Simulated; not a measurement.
**What other settings do to the phonons of Rb3Sb (model cell, started as anti-ReO3 type)**

Which inputs matter for the phonons of Rb3Sb (model cell, started as anti-ReO3 type), and which break the run?

Method: DFT PBEsol, scalar-relativistic, plane waves, PAW; PAW set soft_1.

The structure was built from a prototype and need not be the compound's stable phase.

## 1. The starting structure

It takes space group Pm-3m (No. 221, cubic). The conventional cell has a = 7.110 Å, b = 7.110 Å, c = 7.110 Å, α = 90.00°, β = 90.00°, γ = 90.00°. Sb has 6 Rb at 3.55 Å nearest. Rb has 2 Sb at 3.55 Å nearest. Farther neighbours are not listed.

## 2. Zone-centre response

The cell comes from relaxations at this level that are not shown. The zone centre comes first: it holds the modes that light can see, as far as symmetry allows. No field response is asked, since the mesh shows no gap.

input.yaml reads:

```yaml
crystal:
  lattice:
    - [7.1098510963, 0.0, 0.0]
    - [0.0, 7.1098510963, 0.0]
    - [0.0, 0.0, 7.1098510963]
  atoms:
    - { symbol: Sb, position: [0.0, 0.0, 0.0] }
    - { symbol: Rb, position: [0.5, 0.0, 0.0] }
    - { symbol: Rb, position: [0.0, 0.5, 0.0] }
    - { symbol: Rb, position: [0.0, 0.0, 0.5] }
kpoints:
  mp_grid: { grid: [6, 6, 6] }
hamiltonian:
  xc: pbesol
  pseudopotentials: { kind: paw, paw: { folder: soft_1 }, xc_functional: pbe }
scf:
  occupations: { method: methfessel_paxton, width: 0.2 }
output:
  eigenvalues: true
phonons:
  method: dfpt
```

The run is started by

```sh
$ dft run input.yaml --threads 4 --pin off --max-ram 10240MiB --backend cpu --events-out ev --progress --plain --runs-dir out
```

Numbers of over 12 decimals in the logs are rounded to 6 here.

The log of the run:

```text
zone centre: on kpoints.mp_grid the ground state, and the responses unless they are solved on pairs of k-points, stand on 64 of the mesh's 216 k-points, reduced under 8 symmetry operations, with k and −k counted as one. Each operation leaves every solved displacement unchanged or reverses it
Engine: dft, aarch64-unknown-linux-gnu
Pseudopotentials: kind: paw
Pseudopotential: Sb, paw, valence charge 15, recommended cutoff 420 eV (normal), soft_1/Sb.paw
Pseudopotential: Rb, paw, valence charge 9, recommended cutoff 420 eV (normal), soft_1/Rb.paw
Functional definition: PBEsol
  exchange = pbesol_x
  correlation = pbesol_c
Crystal: 4 atoms, lattice volume = 359.403 Å³
Basis set: ecut = 420 eV, 7075 PW (Γ), exchange–correlation on 96×96×96 points (8 copies of the dense FFT grid, shifted against one another)
Bands: 26, of which v1, the nominal top of the filled ones, is band 21 counted from 1 (20 counted from 0)
Symmetry: 48 space group operations
k-points: 64 of 216 (irreducible under 8 space group operations)
Non-local potential: Sb, projectors of the file, l = 0: 2, l = 1: 2, l = 2: 2, l = 3: 1
Non-local potential: Rb, projectors of the file, l = 0: 3, l = 1: 2, l = 2: 2
PAW form: soft (Blöchl's): semilocal exchange-correlation on the pseudo side does not see the compensation charge
PAW frozen core: Sb, regenerated for the run's functional, and the local potential with it (the file was generated under x = pbe(κ = 0.804, μ = 0.219515), c = pbe(β = 0.066725))
PAW frozen core: Rb, regenerated for the run's functional, and the local potential with it (the file was generated under x = pbe(κ = 0.804, μ = 0.219515), c = pbe(β = 0.066725))
PAW one-centre angular grid: Sb, 590 points (default); XC on 64 Gauss nodes
PAW one-centre angular grid: Rb, 110 points (default); XC on 64 Gauss nodes
Initial density: superposition of atomic densities (chi_scale 0.1, normalization cell, long waves kept (reshape's long-wave potential 0.02 eV rms))
Initial wavefunctions: pseudopotential atomic-orbital guess
Functional: x = pbesol(κ = 0.804, μ = 0.123457), c = pbesol(β = 0.046)
SCF iter   1: F=—  HF=-16060.954546 eV  |F-HF|=—  |Δ(HF+E_count)|=         —  Δρ=1.90e-2  dr2=2.38e0  ethr=3.10e-3  ⟨swp⟩=7.0  Hψ=8571  notcnv=0
preconditioner: auto → Resta (q_TF=auto, 1.908 Å⁻¹)  ε∞=4.5  [insulator: Δε(μ)=0.224 eV  Ē_g=2.574 eV  σ=0.200 eV  W_gap=0.80  n_scr=32 (ndim 8)  ℏωp=4.8 eV  f_vac=0.192  D(μ)=1.25/eV (n_scr^D=0)  ε∞_Penn≈4.5]
SCF iter   2: F=—  HF=-16060.207357 eV  |F-HF|=—  |Δ(HF+E_count)|=   7.47e-1  S|Δr|=    0.00e0  Δρ=8.30e-3  dr2=8.38e-1  ethr=3.10e-3  ⟨swp⟩=2.9  Hψ=3720  notcnv=0  defer=26
SCF iter   3: F=—  HF=-16059.982288 eV  |F-HF|=—  |Δ(HF+E_count)|=   2.25e-1  S|Δr|=    0.00e0  Δρ=3.10e-3  dr2=1.38e-1  ethr=2.00e-3  ⟨swp⟩=1.5  Hψ=1683  notcnv=0  defer=26
SCF iter   4: F=—  HF=-16059.958537 eV  |F-HF|=—  |Δ(HF+E_count)|=   2.38e-2  S|Δr|=    0.00e0  Δρ=9.42e-4  dr2=1.83e-2  ethr=3.29e-4  ⟨swp⟩=2.4  Hψ=2292  notcnv=0  defer=26
SCF iter   5: F=—  HF=-16059.964135 eV  |F-HF|=—  |Δ(HF+E_count)|=   5.60e-3  S|Δr|=    0.00e0  Δρ=3.78e-4  dr2=1.83e-3  ethr=4.35e-5  ⟨swp⟩=2.0  Hψ=1831  notcnv=0  defer=26
SCF iter   6: F=—  HF=-16059.966683 eV  |F-HF|=—  |Δ(HF+E_count)|=   2.55e-3  S|Δr|=    0.00e0  Δρ=1.31e-4  dr2=2.87e-4  ethr=4.35e-6  ⟨swp⟩=3.0  Hψ=2848  notcnv=0  defer=26
SCF iter   7: F=—  HF=-16059.967194 eV  |F-HF|=—  |Δ(HF+E_count)|=   5.11e-4  S|Δr|=    0.00e0  Δρ=5.08e-5  dr2=3.27e-5  ethr=6.84e-7  ⟨swp⟩=3.1  Hψ=2910  notcnv=0  defer=26
SCF iter   8: F=—  HF=-16059.967329 eV  |F-HF|=—  |Δ(HF+E_count)|=   1.35e-4  S|Δr|=    0.00e0  Δρ=1.87e-5  dr2=6.23e-6  ethr=7.79e-8  ⟨swp⟩=2.7  Hψ=2583  notcnv=0  defer=26
SCF iter   9: F=—  HF=-16059.967346 eV  |F-HF|=—  |Δ(HF+E_count)|=   1.65e-5  S|Δr|=    0.00e0  Δρ=4.20e-6  dr2=1.38e-7  ethr=1.48e-8  ⟨swp⟩=3.3  Hψ=2536  notcnv=0  defer=26
SCF iter  10: F=—  HF=-16059.967498 eV  |F-HF|=—  |Δ(HF+E_count)|=   1.53e-4  S|Δr|=    0.00e0  Δρ=1.44e-6  dr2=2.94e-8  ethr=3.29e-10  ⟨swp⟩=3.1  Hψ=2776  notcnv=0  defer=29
SCF iter  11: F=—  HF=-16059.967498 eV  |F-HF|=—  |Δ(HF+E_count)|=   3.11e-8  S|Δr|=    0.00e0  Δρ=2.07e-7  dr2=3.23e-10  ethr=7.01e-11  ⟨swp⟩=2.0  Hψ=1911  notcnv=0  defer=29
SCF iter  12: F=—  HF=-16059.967498 eV  |F-HF|=—  |Δ(HF+E_count)|=   2.07e-9  S|Δr|=    0.00e0  Δρ=7.02e-8  dr2=3.26e-11  ethr=1.00e-12  ⟨swp⟩=2.3  Hψ=2580  notcnv=0  defer=29
SCF iter  13: F=-16059.967498 eV  HF=-16059.967498 eV  |F-HF|=7.28e-12  |Δ(HF+E_count)|=  2.53e-10  S|Δr|=    0.00e0  Δρ=1.91e-8  dr2=4.05e-12  ethr=1.00e-12  ⟨swp⟩=12.2  Hψ=10734  notcnv=0
SCF 1 converged in 13 iterations: F = -16059.967498 eV  dr2 = 4.05e-12
  greatest PAW one-centre occupation: 0.995 electrons in one spin orbital (limit 2), on the Sb atom at site 0 (counted from 0), in its partial waves of l = 2
DFPT response loops at Γ: preconditioner auto → none (partly filled bands, converged f_vac=0.410); β = 0.50; Broyden in place of MSR1
SCF converged after 13 iterations
Stability not checked: this state was not tested for a lower state beside it, because cold or Methfessel-Paxton smearing, or corrected tetrahedra, fill the levels in a way that the test cannot read (fill_not_monotonic; see scf.lower_state_search)
Free energy (F): -16059.967498 eV
Harris-Foulkes:  -16059.967498 eV  (|F-HF|=7.28e-12)
Internal energy: -16059.974548 eV  (E = F + TS)
E sigma→0 (E₀):  -16059.969261 eV
Entropy (-TS):   0.007050 eV (1.762 meV/atom)
Fermi energy:    1.483200 eV
Step filling:    the computed levels leave a gap of 0.0000 eV = 0.0 smearing widths at the electron count; against every level under it full and every level over it empty, smearing changes F+E_penalty+E_count by +4.432 meV and its σ→0 estimate by +2.669 meV
--- Per-component energies (eV) ---
  E_band       = -613.453606
  E_kinetic    = 704.458091
  E_local      = -5402.369662  (includes V_loc(G=0)·N_el)
  E_nonlocal   = 960.413117
  E_hartree    = 2041.163698
  E_xc         = -463.883355
  E_vxc        = -473.153433  (∫ρ·V_xc dr)
  E_paw        = -12190.424302  (= ΣΔE_a)
  E_vpaw       = -485.129075  (= ΣTr[D̂ρ^β])
  E_aug_tail   = 0.000078  (compensation charges beyond the density's cutoff)
  E_ewald      = -1710.035081
  E_core_change = 0.702869  (= ΣΔE_core)
  E_smearing   = 0.007050  (= −TS)
  E_closure    = -0.000000  (closes the sum)
  Σ components = -16059.967498   (vs F -16059.967498, Δ=0.00e0)
--- Band table (eV; the first three rows and the last of 64) ---
  k-point 0: bands = [... 17 lower, -6.0619, 1.1775, 1.3916, 1.3916, 1.3916, 3.3530, 3.3530, 4.1972, ... 1 higher]
  k-point 1: bands = [... 17 lower, -6.0305, 0.9612, 1.3777, 1.3777, 1.5084, 3.2831, 3.4639, 4.0905, ... 1 higher]
  k-point 2: bands = [... 17 lower, -5.9663, 0.6210, 1.3506, 1.3506, 1.7873, 2.8637, 3.7766, 3.9588, ... 1 higher]
  k-point 63: bands = [... 17 lower, -5.6829, 0.5072, 0.5072, 0.5072, 2.9394, 3.1918, 3.1918, 3.1918, ... 1 higher]
--- Phonons (Γ-DFPT): 3 representative perturbations + reference, on 64 of 216 k-points (Σ response iterations 10) ---
  k mesh reduced under 8 symmetry operations, with k and −k counted as one. Each operation leaves every solved displacement unchanged or reverses it
  ASR residual: 5.567e-5 → 0.000e0 eV/Å²; symmetrization residual: 2.380e-5 eV/Å²
  ASR residual per site (eV/Å²): 5.57e-5 3.65e-5 3.65e-5 3.65e-5
  Γ frequencies (cm⁻¹): 0.00 0.00 0.00 22.35 22.35 22.35 39.39 39.39 39.39 104.11 104.11 104.11
  non-analytic LO–TO correction: not included (Born effective charges unavailable; polar crystals: no LO–TO splitting at Γ)
```

Wall time 66 s (4 threads of Arm Neoverse V1, shared host); peak memory 2.1 GiB.

In the SCF lines HF is the Harris–Foulkes energy and dr2 the Hartree energy of the density residual, in eV; the loop may stop once dr2 is under the threshold and the program's other checks hold. Hψ counts applications of the Hamiltonian.

This step gave:

```
volume per atom                                         : 89.85 Å³
gap on the k-mesh                                       : 0 eV
sum-rule residual before enforcement                    : 5.57e-5 eV/Å²
point group                                             : m-3m
highest optical mode at the zone centre (no LO-TO term) : 104.1 cm⁻¹
lowest optical zone-centre mode                         : 22.35 cm⁻¹
```

Patterns of degenerate modes are one choice out of their space. Modes at Γ, with each element's share of the kinetic energy:

```csv
mode,frequency (cm⁻¹),symmetry,Sb %,Rb %
1,0.0,acoustic,32,68
2,0.0,acoustic,32,68
3,0.0,acoustic,32,68
4,22.4,T2u,0,100
5,22.4,T2u,0,100
6,22.4,T2u,0,100
7,39.4,T1u,32,68
8,39.4,T1u,32,68
9,39.4,T1u,32,68
10,104.1,T1u,36,64
11,104.1,T1u,36,64
12,104.1,T1u,36,64
```

Displacements in mode 6 (22.4 cm⁻¹), the largest set to 1:
```
Sb1  0.00  0.00  0.00
Rb2  0.00  0.01  1.00
Rb3  0.00  0.00 -1.00
Rb4  0.00 -0.01  0.00
```

Displacements in mode 12 (104.1 cm⁻¹), the largest set to 1:
```
Sb1  0.00 -0.06 -0.63
Rb2  0.00  0.00 -0.05
Rb3  0.00  0.10 -0.05
Rb4  0.00  0.00  1.00
```

Before it was imposed, the acoustic sum rule was missed by 5.6e-5 eV/Å². Small misses are needed for a sound result but don't prove that mesh and cutoff are converged. The lowest optical mode is real, 22.4 cm⁻¹.

## 3. Response at finite wavevector

Stability and thermal properties need the whole zone. Linear response on a 2×2×2 q mesh gives force constants as far as a supercell of that size would.

input.yaml, as its differences from that of step 2:

```diff
@@ -21 +21,8 @@
   method: dfpt
+  qmesh: [2, 2, 2]
+  temperatures: { t_max: 1000, t_step: 50 }
+  qpath:
+    path:
+      - [[0.0, 0.0, 0.0], [0.0, 0.5, 0.0], [0.5, 0.5, 0.0], [0.0, 0.0, 0.0], [0.5, 0.5, 0.5], [0.0, 0.5, 0.0]]
+      - [[0.5, 0.5, 0.5], [0.5, 0.5, 0.0]]
+    npoints: 10
```

The log of the run:

```text
[...]
Crystal: 4 atoms, lattice volume = 359.403 Å³
Basis set: ecut = 420 eV, 7075 PW (Γ), exchange–correlation on 96×96×96 points (8 copies of the dense FFT grid, shifted against one another)
Bands: 26, of which v1, the nominal top of the filled ones, is band 21 counted from 1 (20 counted from 0)
Symmetry: 48 space group operations
k-points: 20 of 216
[...]
SCF iter   1: F=—  HF=-16060.954508 eV  |F-HF|=—  |Δ(HF+E_count)|=         —  Δρ=1.90e-2  dr2=2.38e0  ethr=3.10e-3  ⟨swp⟩=7.2  Hψ=2703  notcnv=0
[...]
SCF iter  13: F=-16059.967498 eV  HF=-16059.967498 eV  |F-HF|=9.09e-12  |Δ(HF+E_count)|=  2.53e-10  S|Δr|=    0.00e0  Δρ=1.85e-8  dr2=3.75e-12  ethr=1.00e-12  ⟨swp⟩=11.9  Hψ=3356  notcnv=0
SCF 1 converged in 13 iterations: F = -16059.967498 eV  dr2 = 3.75e-12
[...]
iter 1 solved again at ethr=5.00e-7 eV; its pass at ethr=3.10e-3 eV (dr2=2.10e-4 eV) is discarded
SCF iter   1: F=—  HF=-16059.967339 eV  |F-HF|=—  |Δ(HF+E_count)|=         —  Δρ=2.03e-6  dr2=6.50e-9  ethr=5.00e-7  ⟨swp⟩=4.2  Hψ=4190  notcnv=0
eigensolver tolerance schedule: the retry pair's looser diagonalisation over-reported the residual by 32285.58 of it (diagonalisation noise at an unbounded share of the residual, at the tolerance the schedule requests for it); recorded, not acted on — ethr = c·dr2/N_el stays at c = 1.0e-1
[...]
SCF iter   2: F=—  HF=-16059.967498 eV  |F-HF|=—  |Δ(HF+E_count)|=   1.59e-4  S|Δr|=    0.00e0  Δρ=2.76e-6  dr2=1.65e-8  ethr=1.55e-11  ⟨swp⟩=4.7  Hψ=1675  notcnv=0
[...]
SCF iter  10: F=-16059.967498 eV  HF=-16059.967498 eV  |F-HF|=7.28e-12  |Δ(HF+E_count)|=  2.91e-11  S|Δr|=    0.00e0  Δρ=2.58e-8  dr2=2.76e-12  ethr=1.00e-12  ⟨swp⟩=2.0  Hψ=1518  notcnv=0
SCF 2 converged in 10 iterations: F = -16059.967498 eV  dr2 = 2.76e-12
k-points: 40 of 216 (irreducible under 8 space group operations, time reversal used)
[...]
SCF iter   7: F=-16059.971910 eV  HF=-16059.971910 eV  |F-HF|=2.87e-10  |Δ(HF+E_count)|=   5.29e-9  Δρ=7.61e-8  dr2=5.70e-11  ethr=1.00e-12  ⟨swp⟩=10.3  Hψ=5892  notcnv=0
WARN: a fill by count may have filled part of one level: at k-index 0 the highest filled band, 1.399775 eV, and the lowest empty band, 1.399775 eV, stand 7.105e-15 eV apart, within the solve's uncertainty, 1.000e-5 eV. If they are one level, whatever splits it, however little, can move the result. A smearing (`scf.occupations.method` with a `width`) well over the split that the run's distortions make, where the deck  [...]
SCF 3 converged in 7 iterations: F = -16059.971910 eV  dr2 = 5.70e-11
NSCF: frozen V_eff on 40 k-points
[...]
phonons: the run's symmetry doesn't show that the Born effective charges vanish, and it interpolates frequencies without the dipole-dipole term. In a polar insulator or semiconductor they then lack LO-TO splitting, and the branches near Gamma, sound speeds, density of states, thermodynamics and thermal conductivity can be off. Where the input admits it, phonons.dielectric: true or phonons.non_analytic_term supplies t [...]
[...]
WARN: eigensolver did not converge in 4 slots of this pass, the one above among them; of largest residual over every band (k=6): 1 band(s) unlocked (lowest unlocked band 25, counted from 0; max residual 6.31e-4 eV among the unlocked bands, 6.31e-4 eV over every band); of lowest unlocked band (k=6): band 25
[...]
DFPT response loops at q = (0, 0, 0) (fractional): preconditioner auto → none (partly filled bands, converged f_vac=0.410); β = 0.50; Broyden in place of MSR1
[...]
SCF converged after 13 iterations
[...]
Free energy (F): -16059.967498 eV
[...]
Internal energy: -16059.974548 eV  (E = F + TS)
E sigma→0 (E₀):  -16059.969261 eV
Entropy (-TS):   0.007050 eV (1.762 meV/atom)
Fermi energy:    1.483200 eV
[...]
--- Band table (eV; the first three rows and the last of 20) ---
  k-point 0: bands = [... 17 lower, -6.0619, 1.1775, 1.3916, 1.3916, 1.3916, 3.3530, 3.3530, 4.1972, ... 1 higher]
  k-point 1: bands = [... 17 lower, -6.0305, 0.9612, 1.3777, 1.3777, 1.5084, 3.2831, 3.4639, 4.0905, ... 1 higher]
  k-point 2: bands = [... 17 lower, -5.9663, 0.6210, 1.3506, 1.3506, 1.7873, 2.8637, 3.7766, 3.9588, ... 1 higher]
  k-point 19: bands = [... 17 lower, -5.6829, 0.5072, 0.5072, 0.5072, 2.9394, 3.1918, 3.1918, 3.1918, ... 1 higher]
--- Phonons (Γ-DFPT): 3 representative perturbations + reference (Σ response iterations 10) ---
  ASR residual: 4.597e-5 → 0.000e0 eV/Å²; symmetrization residual: 2.131e-5 eV/Å²
  ASR residual per site (eV/Å²): 4.60e-5 2.79e-5 2.79e-5 2.79e-5
[...]
--- Phonons (arbitrary-q DFPT): 4 irreducible q on the 2×2×2 mesh ---
  q = [0.0000, 0.0000, 0.0000] (star 1, of the zone-centre solve; hermiticity 1.91e-5, symmetrization 3.85e-11): 0.00 0.00 0.00 22.35 22.35 22.35 39.39 39.39 39.39 104.11 104.11 104.11
  q = [0.0000, 0.0000, -0.5000] (star 3, 7 solved perturbations in 400 linear systems a pass and spin channel, the states on 64 of 216 k-point pairs; hermiticity 1.15e-5, symmetrization 2.08e-7): 10.96 10.96 26.00 26.49 26.49 29.67 33.84 33.84 75.82 85.52 104.14 104.14
[...]
sum rule: each row above includes the acoustic sum rule's correction from the zone centre's row sums; it moved no ω² by more than (0.32 cm⁻¹)²
  mesh force constants: q→R imaginary residual 1.83e-40; ASR residual 4.597e-5 → 0.000e0 eV/Å²; symmetrization residual 1.332e-15 eV/Å²
  interpolated dispersion: 62 rows × 12 modes
  density of states and harmonic sums: on the 10×10×10 q-mesh, interpolated from the force constants of a 2×2×2 supercell (no non-analytic term)
  largest difference from the sums on the solved wave vectors: F 3.13e-1 eV, S 3.85e-4 and C_V 7.25e-5 eV/K
  zero-point energy: 0.036311 eV/cell   skipped modes (ω ≤ 0): 28, of them read as no rigid motion or as one in doubt: 25 (2.820e-1 modes/cell left out, lowest -12.04 cm⁻¹)   left out of the sums: 2.38e-2 of the cell's modes: C_V's classical limit lies that fraction below 3 k_B per atom; for a crystal, a wire or a layer, F and S can be off by more, and a phonons.interpolated_qmesh denser along its periods is the remedy for the sampling
```

It took 5.2 min on 4 threads; peak memory 1.9 GiB.

This step gave:

- sum-rule residual before enforcement: 4.60e-5 eV/Å²
- lowest frequency on the path: -12.04 cm⁻¹
- highest frequency on the path or at a solved wavevector: 104.2 cm⁻¹
- lowest mode on the q mesh (acoustic modes at Γ apart): -12.04 cm⁻¹

Frequencies (cm⁻¹) solved at each irreducible wavevector; negative means imaginary. Frequencies by wavevector, by row:

```csv
q in reciprocal lattice units,star,mode 1,mode 2,mode 3,mode 4,mode 10,mode 11,mode 12
0 0 0,1,0,0,0,22.4,104.1,104.1,104.1
0 0 -0.5,3,11,11,26,26.5,85.5,104.1,104.1
0 -0.5 -0.5,3,-11.6,23.3,26,26,81.5,89.2,104.2
-0.5 -0.5 -0.5,1,-12,-12,-12,43.8,81.4,81.4,93.3
```

Symmetry leaves 4 wavevectors to solve. The lowest mode among them, the acoustic zeros apart, lies at q = (-0.5, -0.5, -0.5) and is imaginary, 12.0i cm⁻¹, so the energy falls along it.

(Part 1 of 2 ends here.)

[Logs are printed without paths, hosts, clocks, repeated set-up lines and the standing remarks that a program may print on its own settings, such as how far it seeks lower states.]

[Hosts, paths, dates, database ids (printed as entryN), source tags and the programs' standing remarks are cut or masked in the printed files.]
